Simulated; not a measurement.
# ZrN(001) slab, 2 layers: phonon inputs changed, part 2 of 2

Wanted: the effect of changed and faulty phonon settings on ZrN(001) slab, 2 layers.

DFT PBEsol, scalar-relativistic, plane waves, PAW.

So far, highest frequency on the path or at a solved wavevector (cm⁻¹): step 3 (the dispersion) 576.

## (4) Test: finite displacements in the unit cell alone

The change under test: finite displacements in the unit cell alone. Against the base run the input also has a cap on SCF iterations.

input.yaml reads:

```yaml
crystal:
  lattice:
    - [2.2180179138, 2.2180179138, 0.0]
    - [-2.2180179138, 2.2180179138, 0.0]
    - [0.0, 0.0, 28.38002776]
  atoms:
    - { symbol: "N", position: [0.5, 0.5, 0.2266972644] }
    - { symbol: "N", position: [0.0, 0.0, 0.3120618985] }
    - { symbol: Zr, position: [0.0, 0.0, 0.2318475232] }
    - { symbol: Zr, position: [0.5, 0.5, 0.3069116397] }
  periodic: [true, true, false]
kpoints:
  mp_grid: { grid: [12, 12, 1] }
hamiltonian:
  xc: pbesol
scf:
  occupations: { method: methfessel_paxton, width: 0.15 }
  max_iter: 60
output:
  eigenvalues: true
phonons:
  method: fd
```

Command:

```
> dft run input.yaml --threads 8 --pin off --max-ram 14336MiB --backend cpu --events-out ev --progress --plain --runs-dir out
```

Numbers of over 12 decimals in the logs are rounded to 6 here.

What it wrote:

```text
Error: invalid value for `phonons.supercell`: required by the finite-displacement method on a deck with neither qmesh nor qpoints — the diagonal repeat sets the real-space truncation of the force constants; set supercell: [n1, n2, n3], or qmesh: [n1, n2, n3] to solve the wavevectors of that mesh each in its own smallest supercell, or method: dfpt for the supercell-free response
```

Elapsed: 0.02 s, on 8 threads of Arm Neoverse V1, shared host; peak memory 0.023 GiB.

The program refused the input before any cycle.

The program's message: “Error: invalid value for `phonons.supercell`: required by the finite-displacement method on a deck with neither qmesh nor qpoints — the diagonal repeat sets the real-space truncation of the force cons …”

The fault put into the input: finite displacements without a supercell.

## (5) Test: first element's mass doubled

The change under test: first element's mass doubled. Force constants stay, and frequencies scale with the masses. Against the base run the input also has a 2×2×1 q mesh.

Changes to input.yaml since step 4:

```diff
@@ -17,3 +17,2 @@
   occupations: { method: methfessel_paxton, width: 0.15 }
-  max_iter: 60
 output:
@@ -21,2 +20,8 @@
 phonons:
-  method: fd
+  method: dfpt
+  qmesh: [2, 2, 1]
+  temperatures: { t_max: 1000, t_step: 50 }
+  qpath:
+    path: [[0.0, 0.0, 0.0], [0.0, 0.5, 0.0], [0.5, 0.5, 0.0], [0.0, 0.0, 0.0]]
+    npoints: 10
+  masses: [{ species: "N", mass: 28.014 }]
```

What it wrote:

```text
[...]
Crystal: 4 atoms, lattice volume = 279.237 Å³
Basis set: ecut = 420 eV, 5479 PW (Γ), exchange–correlation on 48×48×384 points (8 copies of the dense FFT grid, shifted against one another)
Bands: 21, of which v1, the nominal top of the filled ones, is band 17 counted from 1 (16 counted from 0)
Symmetry: 16 space group operations
k-points: 28 of 144 (irreducible under 8 space group operations)
[...]
SCF iter   1: F=—  HF=-9019.948386 eV  |F-HF|=—  |Δ(HF+E_count)|=         —  Δρ=3.86e-3  dr2=6.26e-2  ethr=1.77e-3  ⟨swp⟩=9.6  Hψ=4320  notcnv=0
[...]
SCF iter  11: F=-9019.939570 eV  HF=-9019.939570 eV  |F-HF|=0.00e0  |Δ(HF+E_count)|=  3.82e-11  S|Δr|=    0.00e0  Δρ=2.08e-8  dr2=1.11e-12  ethr=1.00e-12  ⟨swp⟩=15.0  Hψ=4827  notcnv=0
SCF 1 converged in 11 iterations: F = -9019.939570 eV  dr2 = 1.11e-12
[...]
SCF converged after 11 iterations
[...]
Free energy (F): -9019.939570 eV
[...]
Internal energy: -9019.939835 eV  (E = F + TS)
E sigma→0 (E₀):  -9019.939636 eV
Entropy (-TS):   0.000264 eV (0.066 meV/atom)
Fermi energy:    -2.628015 eV
[...]
--- Band table (eV; the first three rows and the last of 28) ---
  k-point 0: bands = [... 13 lower, -5.0408, -5.0408, -4.9715, -4.9715, -3.6654, -2.8843, -1.6573, -1.6573]
  k-point 1: bands = [... 13 lower, -5.5324, -5.3796, -5.2719, -4.5537, -3.2377, -2.8059, -1.7213, -1.5945]
  k-point 2: bands = [... 13 lower, -6.3290, -6.1023, -5.9520, -3.7724, -2.5759, -2.4052, -1.7685, -1.4086]
  k-point 27: bands = [... 13 lower, -6.0230, -5.9974, -5.9974, -4.6601, -4.6601, 0.3052, 0.3052, 0.8450]
[...]
ASR residual: 3.011e-5 → 0.000e0 eV/Å²; symmetrization residual: 5.154e-6 eV/Å²
[...]
ASR residual per site (eV/Å²): 1.84e-5 2.04e-5 3.01e-5 2.30e-5
[...]
--- Phonons (arbitrary-q DFPT): 3 irreducible q on the 2×2×1 mesh ---
[...]
interpolated dispersion: 31 rows × 12 modes
[...]
zero-point energy: 0.196410 eV/cell   skipped modes (ω ≤ 0): 3   left out of the sums: 6.25e-4 of the cell's modes: C_V's classical limit lies that fraction below 3 k_B per atom; for a crystal, a wire or a layer, F and S can be off by more, and a phonons.interpolated_qmesh denser along its periods is the remedy for the sampling
```

The job ended after 1.8 min (8 threads; peak memory 1.7 GiB).

Numbers from this step:

- sum-rule residual before enforcement: 3.01e-5 eV/Å²
- lowest frequency on the path: 0 cm⁻¹
- highest frequency on the path or at a solved wavevector: 413.7 cm⁻¹
- mean frequency: 264.1 cm⁻¹
- highest optical mode at the zone centre (no LO-TO term): 398.6 cm⁻¹
- lowest optical zone-centre mode: 147.1 cm⁻¹
- lowest mode on the q mesh (acoustic modes at Γ apart): 127.0 cm⁻¹

Frequencies (cm⁻¹) solved at each irreducible wavevector; negative means imaginary. Frequencies by wavevector, by row:

```csv
q in reciprocal lattice units,star,mode 1,mode 2,mode 3,mode 4,mode 10,mode 11,mode 12
0 0 0,1,0,0,0,147.1,370.8,398.6,398.6
0 -0.5 0,2,127,127,167.9,167.9,375.8,410.8,410.8
-0.5 -0.5 0,1,184.6,184.6,232.5,232.5,358.7,369.4,369.4
```

With first element's mass doubled the lowest optical mode at Γ goes from 154.9 to 147.1 cm⁻¹ and the highest from 529.6 to 398.6 cm⁻¹.

## (6) Results

```json
{
  "highest optical mode at the zone centre (no LO-TO term), base": "530 cm⁻¹",
  "lowest optical zone-centre mode, base": "155 cm⁻¹",
  "highest optical mode at the zone centre (no LO-TO term), first element's mass doubled": "399 cm⁻¹",
  "lowest optical zone-centre mode, first element's mass doubled": "147 cm⁻¹"
}
```

**Reading.** With finite displacements in the unit cell alone the run was refused at the start: finite displacements without a supercell. With first element's mass doubled the lowest optical mode at Γ goes from 154.9 to 147.1 cm⁻¹ and the highest from 529.6 to 398.6 cm⁻¹. With no gap, or one that is small against the smearing, the frequencies hang on the k mesh and the smearing, most of all near Kohn anomalies. In a sheet or slab the interpolated bending branch near Γ is rough, since the rotational sum rule isn't imposed. A phonon run warned that its eigensolver left some bands unconverged in a pass. The starting cell was built on a prototype and not taken from a measurement. These are harmonic frequencies at zero temperature: anharmonic shifts, linewidths and thermal expansion are left out.

[Logs are printed without paths, hosts, clocks, repeated set-up lines and the standing remarks that a program may print on its own settings, such as how far it seeks lower states.]

[Hosts, paths, dates, database ids (printed as entryN), source tags and the programs' standing remarks are cut or masked in the printed files.]
